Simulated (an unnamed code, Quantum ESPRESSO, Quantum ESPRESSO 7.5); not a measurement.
## The work function of Ca(111), 5 layers, one monolayer of Zn on hcp sites, level by level

Aim: the work function of each face of Ca(111), 5 layers, one monolayer of Zn on hcp sites, and how it moves with functional, pseudopotentials and boundary condition.

Calculated with Quantum ESPRESSO 7.5; plane-wave DFT, PBE, GBRV ultrasoft pseudopotentials (geometry and cross-check by the unnamed code with PAW datasets; geometry under PBE).

This is a report of a sequence of runs, with most program output left out.

## 1. Set-up

The cell holds 6 atoms: 5 Ca and 1 Zn. Cell: a = 3.946 Å, b = 3.946 Å, c = 31.886 Å, α = 90.0°, β = 90.0°, γ = 60.0°. It derives from Ca. Vacuum lies along c.

As a file:

```cif
data_structure
_symmetry_space_group_name_H-M 'P 1'
_symmetry_Int_Tables_number 1
_cell_length_a 3.9457
_cell_length_b 3.9457
_cell_length_c 31.8865
_cell_angle_alpha 90.000
_cell_angle_beta 90.000
_cell_angle_gamma 60.000
_cell_volume 429.91
loop_
_atom_site_label
_atom_site_type_symbol
_atom_site_fract_x
_atom_site_fract_y
_atom_site_fract_z
_atom_site_occupancy
Ca1 Ca 0.66667 0.66667 0.26030 1
Ca2 Ca 0.00000 0.00000 0.36133 1
Ca3 Ca 0.33333 0.33333 0.46237 1
Ca4 Ca 0.66667 0.66667 0.56340 1
Ca5 Ca 0.00000 0.00000 0.66443 1
Zn6 Zn 0.66667 0.66667 0.72469 1
```

## 2. Geometry from the unnamed code

The geometry comes first, from a plane-wave PAW code, so that the later runs on this slab share one structure.

The input, input.yaml:

```yaml
crystal:
  lattice:
    - [3.945655839, 0.0, 0.0]
    - [1.9728279195, 3.4170381912, 0.0]
    - [0.0, 0.0, 31.8864580083]
  atoms:
    - { symbol: Ca, position: [0.6666666667, 0.6666666667, 0.2602985881] }
    - { symbol: Ca, position: [0.0, 0.0, 0.3613325287] }
    - { symbol: Ca, position: [0.3333333333, 0.3333333333, 0.4623664692] }
    - { symbol: Ca, position: [0.6666666667, 0.6666666667, 0.5634004097] }
    - { symbol: Ca, position: [0.0, 0.0, 0.6644343502] }
    - { symbol: Zn, position: [0.6666666667, 0.6666666667, 0.724685556] }
kpoints:
  mp_grid: { grid: [6, 6, 1] }
hamiltonian:
  xc: pbe
scf:
  occupations: { method: fermi_dirac, width: 0.1 }
  convergence: { dr2_threshold: 1.0e-08 }
efield:
  axis: 3
  dipole_correction: true
  ramp_position: 0.97
  ramp_width: 0.04
relax:
  f_tol: 0.01
  constraints: [{ sites: [0, 1, 2] }]
output:
  write_potential: true
  write_density: true
  volumetric_format: npy
```

Command:

```bash
> dft run input.yaml --threads 4 --pin off --max-ram 8192MiB --backend cpu --events-out ev --progress --plain --runs-dir out
```

Wall time 12 s (4 threads of Arm Neoverse V1, shared host); peak memory 0.73 GiB; 43 s of CPU time.

The steps of the relaxation:

```csv
step,energy less that of the first step (eV),largest force component (eV/Å)
1,0.0000,0.4016
2,-0.0293,0.1768
3,-0.0368,0.0241
4,-0.0370,0.0011
```

The atoms that moved most (Å):

```csv
atom,dx,dy,dz,length
Zn6,0.000,0.000,0.102,0.102
Ca5,0.000,0.000,-0.100,0.100
Ca4,0.000,0.000,-0.048,0.048
```

The relaxation lowers the energy by 6 meV an atom. Held were the atoms numbered 1, 2 and 3; the forces quoted are those on the free ones.

Read from the output:

- free energy: -12402.3858 eV
- energy at zero smearing: -12402.2580 eV
- smearing term TS: 0.2557 eV
- Fermi energy: 1.326 eV
- symmetry operations: 6
- work function of the upper face: 3.570 eV
- work function of the lower face: 3.004 eV
- dipole along the normal: -0.04218 e·Å

## 3. SCF with pw.x

The two faces differ, so the slab has a dipole. tefield with eamp = 0 and dipfield cancel the false field of the periodic images; the ramp (emaxpos, eopreg) must lie in the vacuum. pw.x drops all symmetry for this, which costs k-points.

Level of this step: plane-wave DFT, PBE, GBRV ultrasoft pseudopotentials (Quantum ESPRESSO 7.5).

The input, scf.in:

```
&control
  prefix = 'scf'
  outdir = './out'
  pseudo_dir = './pseudo'
  calculation = 'scf'
  tprnfor = .true.
  tefield = .true.
  dipfield = .true.
/
&system
  ibrav = 0
  nat = 6
  ntyp = 2
  ecutwfc = 40
  ecutrho = 200
  occupations = 'smearing'
  smearing = 'mv'
  degauss = 0.02
  edir = 3
  emaxpos = 0.97
  eopreg = 0.04
  eamp = 0.0
/
&electrons
  conv_thr = 1e-07
  mixing_beta = 0.4
  electron_maxstep = 120
  mixing_mode = 'local-TF'
/
ATOMIC_SPECIES
  Ca  40.0780  ca_pbe_v1.uspp.F.UPF
  Zn  65.3800  zn_pbe_v1.uspp.F.UPF
CELL_PARAMETERS angstrom
  3.94565583902055 0.00000000000000 0.00000000000000
  1.97282791951028 3.41703819118220 0.00000000000000
  0.00000000000000 0.00000000000000 31.88645800830000
ATOMIC_POSITIONS crystal
  Ca  0.666666666667 0.666666666667 0.260298588100
  Ca  -0.000000000000 -0.000000000000 0.361332528700
  Ca  0.333333333333 0.333333333333 0.462366469200
  Ca  0.666666666667 0.666666666667 0.561903921511
  Ca  -0.000000000000 -0.000000000000 0.661305529725
  Zn  0.666666666667 0.666666666667 0.727874384500
K_POINTS automatic
  6 6 1 0 0 0
```

Command:

```bash
> OMP_NUM_THREADS=1 mpirun -n 4 pw.x -nk 2 -in scf.in > scf.out
```

Numbers from this step:

| Item | Value |
| --- | --- |
| free energy | -11375.7223 eV |
| Fermi energy | 1.468 eV |
| dipole along the normal | -0.04353 e·Å |

The run needed 23 iterations to bring the estimated error under 1e-07 Ry; the largest force on any atom, held or free, is 0.08 eV/Å.

## 4. Potential by pp.x

plot_num = 11 writes the bare and Hartree potential. It leaves out exchange and correlation, which fade slowly, so it flattens close to the surface.

The input, pot.in:

```
&inputpp
  prefix = 'scf'
  outdir = './out'
  filplot = 'pot.dat'
  plot_num = 11
/
```

Command:

```bash
> OMP_NUM_THREADS=1 mpirun -n 4 pp.x -in pot.in > pot.out
```

Read from the output:

- work function of the upper face: 3.550 eV
- slope of the potential above: 1.76e-4 eV/Å
- upper vacuum line continued to the top atoms, over the Fermi level: 3.549 eV
- work function of the lower face: 2.965 eV
- slope of the potential below: -0.001791 eV/Å
- lower vacuum line continued to the bottom atoms, over the Fermi level: 2.955 eV

The potential energy, planar mean oscillates, so the rows of the table below give means over windows of 3.16 Å about each position, cut where the curve ends. Its maxima inside the range that stand out by 2 % of the span (Å: eV): 10.0: 1.62, 13.2: 1.69, 16.4: 1.57, 19.5: 1.55, 22.3: -0.329, 30.9: 3.55. Its minima: 8.3: -11.6, 11.5: -11.4, 14.7: -11.4, 17.9: -11.4, 21.0: -11.2, 23.3: -5.20.

Electrostatic potential energy of an electron, with the sawtooth; zero at the Fermi level. The potential energy, planar mean by z; means over each step:

z (Å), potential energy, planar mean (eV) and a bar from the least value:
```
     1.58        3.0 ############################
     4.74        2.8 ###########################
     7.90       -3.5 
    11.06       -3.4 #
    14.22       -3.3 #
    17.38       -3.4 #
    20.54       -3.3 #
    23.70       -0.5 #############
    26.86        3.5 ##############################
    30.02        3.5 ##############################
```

Electrostatic potential energy in the ca plane at fractional y = 0.667, with atoms of Ca and Zn within 0.2 Å of it. With pseudopotentials it is smooth inside the atoms' cores, unlike the true potential.

Ten even steps from '0' (-46 eV) to '9' (4 eV), each cell a mean:
```
99999999877788999999999888899999999999999999
99999998731157999999998732479999999999999999
99999998500016899999998400158999999999999999
99999998500016899999998400058999999999999999
99999998730147899999998631479999999999999999
99999999876678999999999887899999999999999999
88889999988899999988899999999999999999999999
88889999999999999888889999999999999999999999
88889999999999999888889999999999999999999999
88889999998899999988899999999999999999999999
```
Columns run along c (16.0 Å, from fractional 0.44 to 0.95 of the cell; values clipped at the 3rd and 97th percentile), rows up along a (3.9 Å). Atoms in or near the plane, at fractional coordinates: Ca at (0.56, 0.67), Zn at (0.73, 0.67).

The vacuum is flat to 1.8 meV/Å, so its level is well defined. Inside the slab the curve depends on the local part of the pseudopotentials; only the vacuum level has a meaning of its own.

## 5. Planar and running averages

A running mean over one period damps the atomic wiggles and leaves the mean of this pseudopotential's potential.

The input, avg.in:

```
1
pot.dat
1.0
396
3
6.0879690881
```

Command:

```bash
> OMP_NUM_THREADS=1 average.x < avg.in > avg.out
```

This step gave:

```
average.x's running mean inside the slab, on the run's own zero                  : -1.790 eV
mean potential by an exact Fourier window inside the slab, on the run's own zero : -1.790 eV
```

The potential energy (planar mean) oscillates, so the rows of the table below give means over windows of 3.18 Å about each position, cut where the curve ends. Its maxima inside the range that stand out by 2 % of the span (Å: eV): 9.9: 1.64, 13.1: 1.69, 16.3: 1.58, 19.5: 1.55, 22.3: -0.332, 30.8: 3.55. Its minima: 8.3: -11.6, 11.5: -11.4, 14.7: -11.4, 18.0: -11.4, 21.1: -11.2, 23.2: -5.24.

Electrostatic potential energy of an electron, with the sawtooth; zero at the Fermi level; window 3.2216 Å. Potential energy against z; means over each step:

```csv
z (Å),planar mean (eV),running mean (eV)
1.59,2.97,3.02
4.77,2.83,2.57
7.95,-3.52,-2.71
11.13,-3.34,-3.28
14.31,-3.31,-3.28
17.49,-3.35,-3.36
20.67,-3.34,-3.77
23.85,-0.299,-0.447
27.03,3.54,3.48
30.21,3.50,3.45
```

Where the running mean is not flat inside, average.x's window, rounded to the grid, doesn't match the spacings there.

## 6. Valence density

plot_num = 0 writes the valence density.

The input, rho.in:

```
&inputpp
  prefix = 'scf'
  outdir = './out'
  filplot = 'rho.dat'
  plot_num = 0
/
```

Command:

```bash
> OMP_NUM_THREADS=1 mpirun -n 4 pp.x -in rho.in > rho.out
```

Numbers from this step:

| Item | Value |
| --- | --- |
| electrons by integration | 70.00 e |

Mean over planes. Valence density, planar mean against z:

```csv
z (Å),"valence density, planar mean (e/Å³)"
4,1.9e-4
5,0.00126
6,0.00730
7,0.0310
8,0.513
9,0.173
10,0.0506
11,0.315
12,0.357
13,0.0511
14,0.150
15,0.532
16,0.0556
17,0.0902
18,0.577
19,0.0642
20,0.0652
21,0.579
22,0.118
23,1.52
24,0.101
25,0.00795
26,7.5e-4
27,7.3e-5
```

Valence density in the ca plane at fractional y = 0.667, with atoms of Ca and Zn within 0.2 Å of it. It is the smooth field of the valence electrons, not physical close to the nuclei.

Ten steps, logarithmic in the rise over the least value, from '0' (0 e/Å³) to '9' (53 e/Å³), each cell a mean:
```
00000000001100000000000001000000000000000000
00000000023320000000000145310000000000000000
00000000144431000000001389620000000000000000
00000000144431000000001389720000000000000000
00000000134420000000000145310000000000000000
00000000001100000000000011000000000000000000
00000000000000000000000000000000000000000000
00000000000000000000000000000000000000000000
00000000000000000000000000000000000000000000
00000000000000000000000000000000000000000000
```
Columns run along c (16.0 Å, from fractional 0.44 to 0.95 of the cell), rows up along a (3.9 Å). Atoms in or near the plane, at fractional coordinates: Ca at (0.56, 0.67), Zn at (0.73, 0.67).

The density integrates to 70.000 electrons, as the 70 of the input ask.

## 7. Projections on atomic orbitals

Projections on atomic orbitals tell which layers and orbitals hold the states near the zero of energy.

The input, pdos.in:

```
&projwfc
  prefix = 'scf'
  outdir = './out'
  filpdos = 'pdos'
  Emin = -6.532
  Emax = 5.468
  DeltaE = 0.1
  ngauss = 0
  degauss = 0.01
/
```

Command:

```bash
> OMP_NUM_THREADS=1 mpirun -n 4 projwfc.x -in pdos.in > pdos.out
```

Numbers from this step:

```
spilling of the projection : 0.01
```

Projected DOS an atom over height of the atomic layer and energy from the Fermi level. Columns are the atomic layers from the bottom up.

Ten even steps from '_' (0.0 states/eV) to '@' (21.7 states/eV), each cell a mean:
```
..__________
____________
____________
____________
____________
____________
____________
____________
____________
____________
____________
____________
____________
____________
____________
____________
____________
____________
____________
__________@@
__________..
____________
```
Columns: height of the atomic layer (Å) from 8.3 to 23.2 (not evenly spaced); rows upwards: energy from the Fermi level (eV) from -8.00 to 0.700.

The atomic orbitals miss 1.0 % of the occupied states; for empty states the projections can miss much more.

## 8. Self-consistent run: open boundaries by the effective screening medium

The effective screening medium with bc1 puts vacuum on both sides and removes the images along the normal. The slab must sit about z = 0, symmetry is kept, and the .esm1 file holds the planar potential.

The input, esm.in:

```
&control
  prefix = 'esm'
  outdir = './out'
  pseudo_dir = './pseudo'
  calculation = 'scf'
  tprnfor = .true.
/
&system
  ibrav = 0
  nat = 6
  ntyp = 2
  ecutwfc = 40
  ecutrho = 200
  occupations = 'smearing'
  smearing = 'mv'
  degauss = 0.02
  assume_isolated = 'esm'
  esm_bc = 'bc1'
/
&electrons
  conv_thr = 1e-07
  mixing_beta = 0.4
  electron_maxstep = 120
  mixing_mode = 'local-TF'
/
ATOMIC_SPECIES
  Ca  40.0780  ca_pbe_v1.uspp.F.UPF
  Zn  65.3800  zn_pbe_v1.uspp.F.UPF
CELL_PARAMETERS angstrom
  3.94565583902055 0.00000000000000 0.00000000000000
  1.97282791951028 3.41703819118220 0.00000000000000
  0.00000000000000 0.00000000000000 31.88645800830000
ATOMIC_POSITIONS crystal
  Ca  0.666666666667 0.666666666667 -0.233787898200
  Ca  -0.000000000000 -0.000000000000 -0.132753957600
  Ca  0.333333333333 0.333333333333 -0.031720017100
  Ca  0.666666666667 0.666666666667 0.067817435210
  Ca  -0.000000000000 -0.000000000000 0.167219043425
  Zn  0.666666666667 0.666666666667 0.233787898200
K_POINTS automatic
  6 6 1 0 0 0
```

Command:

```bash
> OMP_NUM_THREADS=1 mpirun -n 4 pw.x -nk 2 -in esm.in > esm.out
```

Read from the output:

```
free energy                                                    : -11375.7222 eV
Fermi energy                                                   : -3.256 eV
vacuum line at the lower end of the cell, over the Fermi level : 2.962 eV
vacuum line at the upper end of the cell, over the Fermi level : 3.550 eV
```

The potential energy, planar mean oscillates, so the rows of the table below give means over windows of 3.21 Å about each position, cut where the curve ends. Its maxima inside the range that stand out by 2 % of the span (Å: eV): -5.9: 1.63, -2.7: 1.68, 0.6: 1.57, 3.8: 1.56, 6.5: -0.323. Its minima: -7.4: -11.5, -4.2: -11.4, -1.0: -11.4, 2.2: -11.4, 5.3: -11.2, 7.4: -5.23.

Electrostatic potential energy of an electron; zero at the Fermi level. Table of potential energy, planar mean by z; means over each step:

z (Å), potential energy, planar mean (eV) and a bar from the least value:
```
   -14.33        3.0 ###########################
   -11.12        2.9 ###########################
    -7.92       -3.4 
    -4.71       -3.3 #
    -1.50       -3.3 #
     1.71       -3.3 
     4.92       -3.3 
     8.13       -0.2 ##############
    11.34        3.5 ##############################
    14.55        3.5 ##############################
```

The vacuum levels are read from the outermost 0.7 Å of the cell on either side.

The run needed 37 iterations to bring the estimated error under 1e-07 Ry; the largest force on any atom, held or free, is 0.08 eV/Å.

The upper level is 3.550 eV against 3.550 eV from the periodic run.

## 9. SCF with pw.x: Wu-Cohen, GBRV ultrasoft

The geometry stays; functional or pseudopotentials change.

Level of this step: plane-wave DFT, Wu-Cohen, GBRV ultrasoft pseudopotentials made under PBE (Quantum ESPRESSO 7.5). input_dft overrides the functional of the files.

gbrv-wc.in is the input of step 8 with these lines changed:

```diff
@@ -1,3 +1,3 @@
 &control
-  prefix = 'esm'
+  prefix = 'gbrv-wc'
   outdir = './out'
@@ -13,2 +13,3 @@
   ecutrho = 200
+  input_dft = 'wc'
   occupations = 'smearing'
```

Command:

```bash
> OMP_NUM_THREADS=1 mpirun -n 4 pw.x -nk 2 -in gbrv-wc.in > gbrv-wc.out
```

Read from the output:

- free energy: -11366.8654 eV
- Fermi energy: -3.299 eV
- vacuum line at the lower end of the cell, over the Fermi level: 2.987 eV
- vacuum line at the upper end of the cell, over the Fermi level: 3.611 eV

The potential energy, planar mean oscillates, so the rows of the table below give means over windows of 3.21 Å about each position, cut where the curve ends. Its maxima inside the range that stand out by 2 % of the span (Å: eV): -5.9: 1.71, -2.7: 1.76, 0.6: 1.65, 3.8: 1.63, 6.5: -0.163. Its minima: -7.4: -11.5, -4.2: -11.4, -1.0: -11.4, 2.2: -11.3, 5.3: -11.1, 7.4: -5.08.

Electrostatic potential energy of an electron; zero at the Fermi level. Potential energy, planar mean against z; means over each step:

z (Å), potential energy, planar mean (eV) and a bar from the least value:
```
   -14.33        3.0 ###########################
   -11.12        2.9 ###########################
    -7.92       -3.4 
    -4.71       -3.2 #
    -1.50       -3.2 #
     1.71       -3.3 
     4.92       -3.2 #
     8.13       -0.1 ##############
    11.34        3.6 ##############################
    14.55        3.6 ##############################
```

The upper face goes from 3.550 eV (PBE, GBRV) to 3.611 eV, a change of +0.061 eV.

## 10. Self-consistent run: RPBE, GBRV ultrasoft

Level of this step: plane-wave DFT, RPBE, GBRV ultrasoft pseudopotentials made under PBE (Quantum ESPRESSO 7.5). input_dft overrides the functional of the files.

gbrv-rpbe.in is the input of step 9 with these lines changed:

```diff
@@ -1,3 +1,3 @@
 &control
-  prefix = 'gbrv-wc'
+  prefix = 'gbrv-rpbe'
   outdir = './out'
@@ -13,3 +13,3 @@
   ecutrho = 200
-  input_dft = 'wc'
+  input_dft = 'rpbe'
   occupations = 'smearing'
```

Command:

```bash
> OMP_NUM_THREADS=1 mpirun -n 4 pw.x -nk 2 -in gbrv-rpbe.in > gbrv-rpbe.out
```

This step gave:

* free energy: -11380.8707 eV
* Fermi energy: -3.156 eV
* vacuum line at the lower end of the cell, over the Fermi level: 2.912 eV
* vacuum line at the upper end of the cell, over the Fermi level: 3.400 eV

Electrostatic potential energy of an electron; zero at the Fermi level. The potential energy, planar mean by z:

```csv
z (Å),"potential energy, planar mean (eV)"
-15,2.91
-14,2.91
-13,2.91
-12,2.91
-11,2.87
-10,2.64
-9,1.33
-8,-5.61
-7,-6.65
-6,1.43
-5,-2.17
-4,-9.98
-3,0.919
-2,-0.227
-1,-11.5
0,-0.180
1,0.655
2,-10.8
3,-1.53
4,1.21
5,-8.47
6,-3.52
7,-3.17
8,-1.80
9,2.92
10,3.35
11,3.39
12,3.40
13,3.40
14,3.40
15,3.40
```

The upper face goes from 3.550 eV (PBE, GBRV) to 3.400 eV, a change of -0.150 eV.

(Continued in part 2 of 2.)

[Logs are printed without paths, hosts, clocks, repeated set-up lines and the standing remarks that a program may print on its own settings, such as how far it seeks lower states.]

[Hosts, paths, dates, database ids (printed as entryN), source tags and the programs' standing remarks are cut or masked in the printed files.]

[Maps of the electrostatic potential energy from the unnamed code leave out the sawtooth potential of an applied field or a dipole correction, so their vacuum need not be flat; planar profiles and work functions include it.]
